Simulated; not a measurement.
# How the conductance of TiC/MgO/NbN changes with thickness, part 7 of 7

How fast does the current through TiC/MgO/NbN fall with each added layer? The lower electrode is TiC rock salt(111), the upper one NbN rock salt(111); the barrier is MgO rock salt(111) (O and Mg faces). In the first transport cell, after relaxation, the nearest pair of electrode and barrier is C–O at 1.33 Å, along the normal, at the lower face and Nb–Mg at 3.12 Å, at a slant, at the upper one. All share a net of side 3.033 Å, which strains the lower electrode by -0.9 %, the upper one by -3.0 % and the barrier by +0.9 %, against typed lattice constants near PBE's. The first steps treat the bulk electrodes alone.

PBE DFT, plane waves, PAW files (the session's first sound run).

So far, transmission at the Fermi level (a spin, zone mean): step 5 (transmission over a wide range of energy) 4.7e-5; step 7 (conductance on a fine mesh, 36 atoms) 7.2e-5; step 8 (conductance, atomic planes in the barrier 8, gap between the electrodes 12.42 Å) 6.9e-6; step 10 (conductance on a fine mesh, atomic planes in the barrier 14, gap between the …) 5.9e-8; step 15 (a check of the settings, 36 atoms) 4.7e-5. Also channels of the lower lead: step 5 0.354; step 7 0.31; step 15 0.354.

**16. The same cell, other settings, 34 atoms**

This step: LDA DFT, plane waves, PAW files; ballistic transmission by layer matching between semi-infinite leads; changed: hamiltonian.xc = "lda", scf.eigensolver.kind = "davidson".

System of this step: TiC/MgO/NbN. The cell holds 34 atoms: 8 C, 7 Ti, 2 O, 2 Mg, 8 Nb and 7 N. Cell: a = 3.033 Å, b = 3.033 Å, c = 57.906 Å, α = 90.0°, β = 90.0°, γ = 120.0°. Regions: left electrode, 15 atoms (8 C and 7 Ti); barrier, 4 atoms (2 O and 2 Mg); right electrode, 15 atoms (8 Nb and 7 N). Vacuum lies along c.

This run repeats an earlier one, its twin (the conductance run, 4 atomic planes between the electrodes), with two settings changed (hamiltonian.xc, scf.eigensolver.kind; files written aside). It is meant to test how much rests on the functional and whether the numerical route changes the result or only the time. Where the input is shown as a difference, that is against the step before, not the twin.

File input.yaml:

```yaml
crystal:
  lattice:
    - [3.033, 0.0, 0.0]
    - [-1.5165, 2.6266550497, 0.0]
    - [0.0, 0.0, 57.9060122427]
  atoms:
    - { symbol: C, position: [0.66666667, 0.33333333, 0.1208855476] }
    - { symbol: Ti, position: [0.0, 0.0, 0.1426136147] }
    - { symbol: C, position: [0.33333333, 0.66666667, 0.1643416818] }
    - { symbol: Ti, position: [0.66666667, 0.33333333, 0.186069749] }
    - { symbol: C, position: [0.0, 0.0, 0.2077978161] }
    - { symbol: Ti, position: [0.33333333, 0.66666667, 0.2295258832] }
    - { symbol: C, position: [0.66666667, 0.33333333, 0.2512539503] }
    - { symbol: Ti, position: [0.0, 0.0, 0.2729820174] }
    - { symbol: C, position: [0.33333333, 0.66666667, 0.2947100845] }
    - { symbol: Ti, position: [0.66666667, 0.33333333, 0.3164381516] }
    - { symbol: C, position: [0.0, 0.0, 0.3381662187] }
    - { symbol: Ti, position: [0.33333333, 0.66666667, 0.3598942859] }
    - { symbol: C, position: [0.66666667, 0.33333333, 0.381622353] }
    - { symbol: Ti, position: [0.0, 0.0, 0.4033504201] }
    - { symbol: C, position: [0.33333333, 0.66666667, 0.4290856006] }
    - { symbol: O, position: [0.33333333, 0.66666667, 0.4520679554] }
    - { symbol: Mg, position: [0.66666667, 0.33333333, 0.4713723585] }
    - { symbol: O, position: [0.0, 0.0, 0.4921256863] }
    - { symbol: Mg, position: [0.33333333, 0.66666667, 0.5144767812] }
    - { symbol: Nb, position: [0.66666667, 0.33333333, 0.5590463913] }
    - { symbol: "N", position: [0.0, 0.0, 0.581182726] }
    - { symbol: Nb, position: [0.33333333, 0.66666667, 0.6041005511] }
    - { symbol: "N", position: [0.66666667, 0.33333333, 0.6270183762] }
    - { symbol: Nb, position: [0.0, 0.0, 0.6499362013] }
    - { symbol: "N", position: [0.33333333, 0.66666667, 0.6728540264] }
    - { symbol: Nb, position: [0.66666667, 0.33333333, 0.6957718515] }
    - { symbol: "N", position: [0.0, 0.0, 0.7186896766] }
    - { symbol: Nb, position: [0.33333333, 0.66666667, 0.7416075017] }
    - { symbol: "N", position: [0.66666667, 0.33333333, 0.7645253268] }
    - { symbol: Nb, position: [0.0, 0.0, 0.787443152] }
    - { symbol: "N", position: [0.33333333, 0.66666667, 0.8103609771] }
    - { symbol: Nb, position: [0.66666667, 0.33333333, 0.8332788022] }
    - { symbol: "N", position: [0.0, 0.0, 0.8561966273] }
    - { symbol: Nb, position: [0.33333333, 0.66666667, 0.8791144524] }
kpoints:
  mp_grid: { grid: [12, 12, 1] }
scf:
  occupations: { method: fermi_dirac, width: 0.1 }
  max_iter: 150
  eigensolver: { kind: davidson }
hamiltonian:
  xc: lda
output:
  transmission:
    kmesh: [30, 30]
    e_range: [-0.26, 0.27]
    de: 0.0375
    leads: [[6, 8], [26, 28]]
```

Command:

```bash
$ dft run input.yaml --threads 4 --pin off --max-ram 12288MiB --backend cpu --events-out ev --progress --plain --runs-dir out
```

Numbers of over 12 decimals in the logs are rounded to 6 here.

Log:

```text
[...]
Crystal: 34 atoms, lattice volume = 461.317 Å³
Basis set: ecut = 420 eV, 8929 PW (Γ)
Bands: 178, of which v1, the nominal top of the filled ones, is band 144 counted from 1 (143 counted from 0)
Symmetry: 6 space group operations
[...]
k-points: 19 of 144 (time reversal used)
[...]
SCF iter   1: F=—  HF=-62195.212406 eV  |F-HF|=—  |Δ(HF+E_count)|=         —  Δρ=2.90e-2  dr2=6.82e2  ethr=1.77e-3  ⟨swp⟩=5.3  Hψ=14083  notcnv=0
[...]
SCF iter  13: F=-62193.601277 eV  HF=-62193.601278 eV  |F-HF|=3.06e-8  |Δ(HF+E_count)|=  9.90e-10  Δρ=1.40e-6  dr2=3.60e-8  ethr=4.02e-11  ⟨swp⟩=4.8  Hψ=6942  notcnv=0  defer=3
SCF 1 converged in 13 iterations: F = -62193.601277 eV  dr2 = 3.60e-8
[...]
transmission: 386 of 3822 steps passed
transmission: 772 of 3822 steps passed
[...]
transmission: 3822 of 3822 steps passed
SCF converged after 13 iterations
Free energy (F): -62193.601277 eV
[...]
Internal energy: -62193.096284 eV  (E = F + TS)
E sigma→0 (E₀):  -62193.348781 eV
Entropy (-TS):   -0.504993 eV (-14.853 meV/atom)
Fermi energy:    11.383477 eV
[...]
--- Band table (eV; the first three rows and the last of 19) ---
  k-point 0: bands = [... 140 lower, 11.0854, 11.0854, 11.1912, 11.3836, 11.3836, 11.4477, 11.4477, 11.6270, ... 30 higher]
  k-point 1: bands = [... 140 lower, 10.9564, 10.9982, 11.2578, 11.2757, 11.3021, 11.3228, 11.5551, 11.5637, ... 30 higher]
  k-point 2: bands = [... 140 lower, 10.9366, 10.9542, 11.1363, 11.1433, 11.2036, 11.3870, 11.4700, 11.5925, ... 30 higher]
  k-point 18: bands = [... 140 lower, 11.1343, 11.1874, 11.2649, 11.2753, 11.8131, 11.9394, 11.9757, 12.1984, ... 30 higher]
--- Transmission ---
  basis      : 73 plane waves across, 42 finite elements along
  points     : 91, standing for a mesh of 30 x 30
[...]
filled         : 10.8 meV under the level at which it is neutral
    channels       : 3.166667e-1 a spin
[...]
slowest decay  : 0.0269 /Å at (0.2667, 0.0667)
[...]
filled         : 13.6 meV under the level at which it is neutral
    channels       : 1.615556e0 a spin
[...]
slowest decay  : 0.0118 /Å at (0.2333, 0.2333)
  junction   : crystal 0 to crystal 1, 15.91 to 40.14 Å
    transmission   : 6.085067e-4 a spin
[...]
resistance     : 1.3691e0 Ω µm² beyond half of each lead's own
```

It took 4.4 min on 4 threads of Arm Neoverse V1, shared host; peak memory 2.5 GiB.

This step gave:

```
free energy                                         : -62193.6013 eV
Fermi energy                                        : 11.38 eV
transmission at the Fermi level (a spin, zone mean) : 6.09e-4
channels of the lower lead                          : 0.3167
channels of the upper lead                          : 1.616
potential step in the lower lead                    : 33.5 meV
ballistic conductance of the lower lead             : 3.05e14 S/m²
potential step in the upper lead                    : 12.3 meV
ballistic conductance of the upper lead             : 1.59e15 S/m²
junction conductance                                : 7.29e11 S/m²
error estimates by source, in the log's order       : 3.4, 0.1, 27.2, 49.6, 0.5 %
resistance-area product beyond the leads            : 1.369 Ω um²
```

One spin. The transmission, zone mean by energy, zero at the Fermi level:

```csv
energy (eV),"transmission, zone mean"
-0.260,4.4e-4
-0.223,3.8e-4
-0.185,7.3e-4
-0.147,0.00101
-0.110,7.8e-4
-0.072,7.0e-4
-0.035,8.1e-4
0.003,6.1e-4
0.040,7.2e-4
0.077,8.6e-4
0.115,8.5e-4
0.152,9.8e-4
0.190,8.4e-4
0.228,7.9e-4
0.265,0.00109
```

One spin. The open channels, zone mean by energy, zero at the Fermi level:

```
energy (eV)  lower lead  upper lead
     -0.260       0.333        1.69
     -0.223         0.3        1.71
     -0.185       0.313        1.72
     -0.147        0.32        1.76
     -0.110       0.293        1.69
     -0.072       0.327        1.66
     -0.035       0.303        1.61
      0.003       0.317        1.62
      0.040       0.317        1.64
      0.077        0.35        1.68
      0.115       0.373        1.70
      0.152        0.38        1.72
      0.190       0.387        1.69
      0.228       0.407        1.72
      0.265       0.453        1.81
```

Transmission over k1 and k2. At 0.0025 eV from the Fermi level.

Values in units of 1e-3, 12 rows by 16 columns, each cell a mean:
```
0.2 0.8 0.2 0.0 0.0 0.0 0.0 0.2 1.0 0.0 0.0 0.0 0.0 0.0 0.0 0.0
0.0 0.3 2.9 0.9 0.0 0.0 0.0 1.5 2.3 0.2 0.0 0.0 0.0 0.0 0.0 0.0
0.0 0.0 0.1 2.7 3.4 0.6 0.0 3.4 3.2 0.2 0.0 0.0 0.0 0.0 0.0 0.0
0.0 0.0 0.0 0.3 3.3 1.3 0.0 0.9 3.7 0.3 0.0 0.0 0.0 0.0 0.0 0.0
0.0 0.0 0.0 0.0 0.0 0.0 0.4 1.1 0.5 0.0 0.0 0.0 0.0 0.0 0.0 0.0
0.4 1.1 2.1 2.8 4.1 0.8 0.8 2.4 2.2 1.1 0.2 3.9 3.1 2.3 0.7 0.9
0.0 0.0 1.1 1.2 2.6 1.1 0.1 1.2 2.1 1.9 0.2 0.9 2.7 1.2 1.2 0.0
0.0 0.0 0.0 0.0 0.0 0.0 0.0 0.0 0.5 0.2 0.2 0.1 0.0 0.0 0.0 0.0
0.0 0.0 0.0 0.0 0.0 0.0 0.0 3.7 4.3 0.3 0.0 4.4 3.6 0.3 0.0 0.0
0.0 0.0 0.0 0.0 0.0 0.0 0.0 1.9 3.0 0.2 0.0 0.3 2.2 1.8 0.9 0.0
0.0 0.0 0.0 0.0 0.0 0.0 0.0 0.4 2.1 0.2 0.0 0.0 0.0 1.3 1.0 0.3
0.1 0.0 0.0 0.0 0.0 0.0 0.0 0.0 0.8 0.0 0.0 0.0 0.0 0.0 0.0 0.6
```
Columns: k1 (b1) from -0.5 to 0.467; rows upwards: k2 (b2) from -0.5 to 0.467.

The conductance is 7.3e11 S/m² against 6.7e11 S/m² in the twin: a change of +9 %, at 1.4 times the CPU time.

**17. Summary of results**

```json
{"1/G at 7.53 Å gap": "1.49 Ω um²", "1/G at 24.7 Å gap": "2.6e5 Ω um²", "decay constant β": "0.7 Å⁻¹"}
```

In words: A fit of ln G against d gives β = 0.7 Å⁻¹, and step by step the slopes are 0.91, 0.95, 0.68, 0.58, 0.57 and 0.56 Å⁻¹. They differ by more than a fifth, so the fit is an average; how much of this is a real bend and how much error of the runs wasn't traced. At the Fermi level the layers of the barrier in the wide-window run (6 planes) hold from 0.0018 to 0.17 states an eV and atom. The program's largest error estimate on these conductances is 55 %, from the leads' potential steps, in the run that gave 7.3e10 S/m². In 7 of these 7 runs a lead's potential steps by more than 25 meV, which the program flags as too much. No spin-orbit coupling, phonons, disorder or image charges enter; the interfaces are ordered, one cell wide and lattice-matched by strain. Semilocal gaps are too small, which can bring a band edge of the barrier nearer to the Fermi level than it is.

[Logs are printed without paths, hosts, clocks, repeated set-up lines and the standing remarks that a program may print on its own settings, such as how far it seeks lower states.]

[Hosts, paths, dates, database ids (printed as entryN), source tags and the programs' standing remarks are cut or masked in the printed files.]
